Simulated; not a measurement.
# What IF (built on the sites of a database entry of BrCl) distorts into, part 3 of 3

Which phase does IF (built on the sites of a database entry of BrCl) fall into along its unstable mode, and how much energy does it gain?

DFT PBEsol, scalar-relativistic, plane waves, norm-conserving pseudopotentials.

So far. Step 5 (Energy along the mode, all amplitudes (two of the runs …): The lowest of the steps tried is at 0.14 Å, 0.152 meV/atom below the parent; the bottom of the well need not coincide with a step. Step 7 (The new phase in its own primitive cell): The largest force component left is 0.33 meV/Å and the pressure is 0.003 GPa, within the tolerances set. The cell now holds 27.75 Å³/atom.

The structure was built from a prototype and need not be the compound's stable phase.

## 8. Modes of the new phase

A relaxed structure may still be a saddle point, so its zone-centre modes are computed. The response to a homogeneous field gives the Born charges and the dielectric tensor.

File input.yaml:

```yaml
crystal:
  lattice:
    - [2.3112570789, -3.2230713787, 0.0]
    - [2.3112570789, 3.2230713787, 0.0]
    - [0.0, 0.0, 7.4497273648]
  atoms:
    - { symbol: I, position: [0.0, 0.0, 0.5] }
    - { symbol: I, position: [0.0, 0.0, 0.0] }
    - { symbol: F, position: [0.167774012, 0.832225988, 0.75] }
    - { symbol: F, position: [0.832225988, 0.167774012, 0.25] }
kpoints:
  mp_grid: { grid: [8, 8, 4] }
hamiltonian:
  xc: pbesol
  pseudopotentials: { kind: nc }
scf:
  occupations: { method: fixed }
output:
  eigenvalues: true
phonons:
  method: dfpt
  dielectric: true
  rigid_motions: translations
```

Launch:

```sh
> dft run input.yaml --threads 8 --pin off --max-ram 14336MiB --backend cpu --events-out ev --progress --plain --runs-dir out
```

Numbers of over 12 decimals in the logs are rounded to 6 here.

The log of the run:

```text
[...]
Crystal: 4 atoms, lattice volume = 110.991 Å³
Basis set: ecut = 1142.878222 eV, 9705 PW (Γ), exchange–correlation on 90×90×180 points (8 copies of the dense FFT grid, shifted against one another)
Bands: 18, of which v1, the nominal top of the filled ones, is band 14 counted from 1 (13 counted from 0)
Symmetry: 8 space group operations
k-points: 132 of 256 (irreducible under 1 space group operation, time reversal used)
[...]
SCF iter   1: F=—  HF=-2041.298671 eV  |F-HF|=—  |Δ(HF+E_count)|=         —  Δρ=7.59e-2  dr2=5.28e0  ethr=3.10e-3  ⟨swp⟩=5.3  Hψ=11433  notcnv=0  defer=264
[...]
SCF iter  11: F=-2039.563489 eV  HF=-2039.563489 eV  |F-HF|=2.48e-11  |Δ(HF+E_count)|=  4.63e-10  Δρ=1.48e-7  dr2=1.93e-11  ethr=1.00e-12  ⟨swp⟩=10.3  Hψ=16434  notcnv=0
SCF 1 converged in 11 iterations: F = -2039.563489 eV  dr2 = 1.93e-11
NSCF: frozen V_eff on 2 k-points
DFPT response loops at Γ: preconditioner auto → Resta (q_TF=auto, 2.169 Å⁻¹)  ε∞=10.9 (no band partly filled); β = 1.00, the filter's whole step (`scf.mixing.beta` (0.50) is not read by the response loops at its default; to damp them type it under 1.00, their step now; it binds the ground state too); Broyden in place of MSR1
── the response to a field inside a basis, on 10×10×6 k-points: an SCF that follows is theirs, and a resumed run solves both again ──
Bands: 15, of which v1, the nominal top of the filled ones, is band 14 counted from 1 (13 counted from 0)
k-points: 90 of 600
[...]
Eigensolver: Dense (90 Hₖ)
SCF iter   1: F=—  HF=-2039.556774 eV  |F-HF|=—  |Δ(HF+E_count)|=         —  Δρ=4.99e-5  dr2=3.88e-7  ethr=1.00e-1
[...]
SCF iter   3: F=-2039.556776 eV  HF=-2039.556776 eV  |F-HF|=7.05e-10  |Δ(HF+E_count)|=   5.08e-7  Δρ=2.28e-6  dr2=3.08e-9  ethr=4.26e-10
SCF 1 converged in 3 iterations: F = -2039.556776 eV  dr2 = 3.08e-9
[...]
SCF converged after 11 iterations
Free energy (F): -2039.563489 eV
[...]
Internal energy: -2039.563489 eV  (E = F + TS)
E sigma→0 (E₀):  -2039.563489 eV
Fermi energy:    2.323728 eV
[...]
--- Band table (eV; the first three rows and the last of 132) ---
  k-point 0: bands = [... 10 lower, 1.1782, 2.0277, 2.1199, 2.3237, 3.1078, 5.8233, 7.7246, 9.0828]
  k-point 1: bands = [... 10 lower, 1.3078, 2.0400, 2.1003, 2.1052, 3.5446, 5.4023, 8.0905, 8.9694]
  k-point 2: bands = [... 10 lower, 1.6591, 1.6591, 2.0714, 2.0714, 4.4910, 4.4910, 8.6363, 8.6363]
  k-point 131: bands = [... 10 lower, 0.7025, 0.7025, 1.3921, 1.3921, 4.2272, 4.2272, 8.2343, 8.2343]
--- Phonons (Γ-DFPT): 6 representative perturbations + reference, on 132 of 256 k-points (Σ response iterations 18) ---
  k mesh reduced under 1 symmetry operation, with k and −k counted as one. Each operation leaves every solved perturbation unchanged. A smaller set is not considered because the run solves the response to a homogeneous field
  ASR residual: 4.896e-4 → 0.000e0 eV/Å²; symmetrization residual: 2.972e-6 eV/Å²
  ASR residual per site (eV/Å²): 7.24e-5 7.24e-5 4.90e-4 4.90e-4
[...]
ε∞ (high-frequency dielectric tensor):
        4.341695     0.000000     0.000000
        0.000000     5.060438     0.000000
        0.000000     0.000000     5.137290
  ε⁰ (static dielectric tensor: ions relaxed, cell fixed):
        4.509229    -0.000000     0.000000
       -0.000000     5.492633    -0.000000
        0.000000    -0.000000    24.548891
  ε⁰ − ε∞ (ionic part):
        0.167534    -0.000000     0.000000
       -0.000000     0.432194    -0.000000
        0.000000    -0.000000    19.411601
  softest optical mode at Γ: 64.95 cm⁻¹; the repairs (sum rule, projections) moved no ω² at Γ by more than (2.74 cm⁻¹)²
  Born effective charges Z* (e; rows j = field, columns β = displacement):
    site 0:
         0.33857    0.00000    0.00000
        -0.00000    0.98357   -0.84932
         0.00000   -1.96444    3.49318
    site 1:
         0.33857   -0.00000    0.00000
         0.00000    0.98357    0.84932
        -0.00000    1.96444    3.49318
    site 2:
        -0.33857   -0.00000    0.00000
         0.00000   -0.98357    0.00000
         0.00000    0.00000   -3.49318
    site 3:
        -0.33857   -0.00000    0.00000
         0.00000   -0.98357    0.00000
         0.00000    0.00000   -3.49318
  Z* charge neutrality: 2.522e-3 e pre-enforcement
  solved inside a basis spanned on kpoints, on 10×10×6 k-points, its susceptibility summed on 12×12×6: ε∞ is read to err by 2.1e-2, Z* by 2.4e-2 e (field_mesh: kpoints solves on kpoints); Z* is corrected for what the basis lacks
  optical modes at Γ without the LO–TO term, one row a degenerate level:
      ω (cm⁻¹)  modes    IR ((D/Å)²/amu)
         64.95      1             0.0000
         73.42      1             0.0000
         75.27      1             0.6698
        154.82      1             0.0021
        191.61      1             0.3201
        197.54      1            34.8059
        282.41      1             0.0000
        363.59      1             2.9615
        443.58      1             0.0000
  optical modes at Γ + LO–TO along q̂ = [1.0000, 0.0000, 0.0000]:
      ω (cm⁻¹)  modes    IR ((D/Å)²/amu)
         64.95      1             0.0000
         73.42      1             0.0000
         75.27      1             0.6698
        154.82      1             0.0021
        195.27      1             0.3201
        197.54      1            34.8059
        282.41      1             0.0000
        363.59      1             2.9615
        443.58      1             0.0000
  optical modes at Γ + LO–TO along q̂ = [0.0000, 1.0000, 0.0000]:
      ω (cm⁻¹)  modes    IR ((D/Å)²/amu)
         64.95      1             0.0000
[...]
282.41      1             0.0000
        378.74      1             2.9618
        443.58      1             0.0000
  optical modes at Γ + LO–TO along q̂ = [0.0000, 0.0000, 1.0000]:
      ω (cm⁻¹)  modes    IR ((D/Å)²/amu)
         64.95      1             0.0000
         73.42      1             0.0000
         78.55      1             0.0269
        154.82      1             0.0021
        191.61      1             0.3201
        282.41      1             0.0000
        363.59      1             2.9615
        413.78      1            35.4488
        443.58      1             0.0000
```

Run time: 2.8 min. Hardware: 8 threads of Arm Neoverse V2, shared host; peak memory 5.6 GiB.

Numbers from this step:

```
sum-rule residual before enforcement                    : 4.90e-4 eV/Å²
miss of the charge sum rule                             : 0.002522 e
estimated error of the dielectric tensor                : 0.02082
estimated error of the Born charges                     : 0.02405 e
point group                                             : mmm
highest optical mode at the zone centre (no LO-TO term) : 443.6 cm⁻¹
lowest optical zone-centre mode                         : 64.95 cm⁻¹
mean high-frequency dielectric constant                 : 4.846
largest Born charge (third of the trace)                : 1.605 e
mean static dielectric constant                         : 11.52
top of the zone-centre spectrum with the field          : 443.6 cm⁻¹
```

Without the LO-TO term. Patterns of degenerate modes are one choice out of their space. The modes at Γ (shares of kinetic energy by element, %):

| mode | frequency (cm⁻¹) | symmetry | I % | F % |
| --- | --- | --- | --- | --- |
| 1 | 0.0 | acoustic | 87 | 13 |
| 2 | 0.0 | acoustic | 87 | 13 |
| 3 | 0.0 | acoustic | 87 | 13 |
| 4 | 65.0 | B1g | 0 | 100 |
| 5 | 73.4 | Au | 100 | 0 |
| 6 | 75.3 | B1u | 100 | 0 |
| 7 | 154.8 | B2u | 91 | 9 |
| 8 | 191.6 | B3u | 13 | 87 |
| 9 | 197.5 | B1u | 13 | 87 |
| 10 | 282.4 | Ag | 0 | 100 |
| 11 | 363.6 | B2u | 22 | 78 |
| 12 | 443.6 | B3g | 0 | 100 |

Displacements in mode 4 (65.0 cm⁻¹), the largest set to 1:
```
I1   0.00  0.00  0.00
I2   0.00  0.00  0.00
F3   1.00  0.00  0.00
F4  -1.00  0.00  0.00
```

Displacements in mode 5 (73.4 cm⁻¹), the largest set to 1:
```
I1  -1.00  0.00  0.00
I2   1.00  0.00  0.00
F3   0.00  0.00  0.00
F4   0.00  0.00  0.00
```

Optical modes at the zone centre, without and with the macroscopic field of the longitudinal modes; each column is sorted by frequency, so a row need not hold one and the same mode. Modes with and without the field, by row:

| rank among optical modes | no field (cm⁻¹) | q along (1, 0, 0) (cm⁻¹) | q along (0, 1, 0) (cm⁻¹) | q along (0, 0, 1) (cm⁻¹) |
| --- | --- | --- | --- | --- |
| 1 | 65 | 65 | 65 | 65 |
| 2 | 73.4 | 73.4 | 73.4 | 73.4 |
| 3 | 75.3 | 75.3 | 75.3 | 78.5 |
| 4 | 154.8 | 154.8 | 154.8 | 154.8 |
| 5 | 191.6 | 195.3 | 191.6 | 191.6 |
| 6 | 197.5 | 197.5 | 197.5 | 282.4 |
| 7 | 282.4 | 282.4 | 282.4 | 363.6 |
| 8 | 363.6 | 363.6 | 378.7 | 413.8 |
| 9 | 443.6 | 443.6 | 443.6 | 443.6 |

Born charge (rows field, columns displacement) (e), principal values of the symmetric part by kind of site:

| atom | atoms with these values | low | middle | high | mean |
| --- | --- | --- | --- | --- | --- |
| I1 | 2 | 0.34 | 0.35 | 4.12 | 1.61 |
| F3 | 2 | -3.49 | -0.98 | -0.34 | -1.61 |

In full for I1:

```
 0.34  0.00  0.00
 0.00  0.98 -0.85
 0.00 -1.96  3.49
```

High-frequency dielectric tensor:

```
4.34 0.00 0.00
0.00 5.06 0.00
0.00 0.00 5.14
```

Static dielectric tensor (ions relaxed, fixed cell):

```
 4.51  0.00  0.00
 0.00  5.49  0.00
 0.00  0.00 24.55
```

Transverse modes. Infrared lines, with heights relative to the strongest:

| position (cm⁻¹) | label | relative intensity |
| --- | --- | --- |
| 65 | B1g | 0.0 |
| 73 | Au | 0.0 |
| 75 | B1u | 1.9 |
| 155 | B2u | 0.0 |
| 192 | B3u | 0.9 |
| 198 | B1u | 100 |
| 282 | Ag | 0.0 |
| 364 | B2u | 8.5 |
| 444 | B3g | 0.0 |

Before it was imposed, the acoustic sum rule was missed by 4.9e-4 eV/Å² and the charge sum rule by 0.0025 e. Small misses are needed for a sound result but don't prove that mesh and cutoff are converged. The lowest optical mode is real, 65.0 cm⁻¹.

## 9. The phases reached

The phases reached along the modes that were followed are set side by side.

Energies are those of the first relaxation, on the mesh of the frozen mode; space group, volume and gap are those of the last relaxation. Phases, by row:

| mode frozen in | space group | energy from parent (meV/atom) | volume (Å³/atom) | gap on mesh (eV) | lowest zone-centre optical mode (cm⁻¹) | largest shift (Å) |
| --- | --- | --- | --- | --- | --- | --- |
| parent | Cmcm | 0 | 29.32 | 0.467 | – | – |
| q = (-0.5, -0.5, 0), 35i cm⁻¹ | Pnma | -3.41 | 28.32 | 0.348 | – | 0.555 |
| q = (0, 0, 0), 28i cm⁻¹ | Cmcm | -7.61 | 27.75 | 0.502 | 65 | 0.647 |

## 10. What came out

```json
{
  "unstable mode of the parent": "q = (0, 0, 0), 28i cm⁻¹",
  "depth at the lowest point sampled": "0.152 meV/atom",
  "largest atomic shift at that point": "0.14 Å",
  "space group reached (within 0.01 Å)": "Cmcm",
  "energy gained over the parent (first relaxation, on the mesh of the frozen mode)": "7.61 meV/atom",
  "volume per atom, phase reached": "27.7 Å³",
  "gap on the k-mesh, phase reached": "0.502 eV",
  "lowest optical zone-centre mode, phase reached": "65.0 cm⁻¹",
  "highest optical mode at the zone centre (no LO-TO term), phase reached": "444 cm⁻¹"
}
```

What this shows: Along this mode the structure falls into Cmcm, 7.61 meV/atom below the parent. At the parent's cell the well is 0.152 meV/atom deep on the steps tried, with its lowest point at a shift of 0.14 Å. Relaxing atoms and cell changes the gain by +7.46 meV/atom against the lowest step (energies at zero smearing). Most of the total comes from this relaxation. The end point has the space group of the parent. The new phase has no imaginary mode at the zone centre of its cell; other wavevectors were not checked. How so shallow a well moves with the k mesh was not tested. Of the 2 patterns followed to their end from this parent, this one reaches the lowest energy. Each path keeps the symmetry of its pattern, so a lower phase may lie along a pattern not tried. The q mesh is too sparse to interpolate, so only the solved wavevectors are given. Molecules or layers are held here by dispersion, which a functional without a dispersion term lacks, so the volume and the soft modes are poorly fixed (LDA binds such crystals far too tightly, GGAs too loosely). The relaxed cell left the space group of the starting entry, even within 0.1 Å, so it may not be the phase that the entry, or a measurement on it, describes. The program warns that the interpolation holds no quadrupole term, so branches close to Γ can be off in this crystal. Spin-orbit coupling is left out, which can matter for the heavy elements here. The starting cell was built on a prototype and not taken from a measurement, so the phase need not exist.

[Logs are printed without paths, hosts, clocks, repeated set-up lines and the standing remarks that a program may print on its own settings, such as how far it seeks lower states.]

[Hosts, paths, dates, database ids (printed as entryN), source tags and the programs' standing remarks are cut or masked in the printed files.]
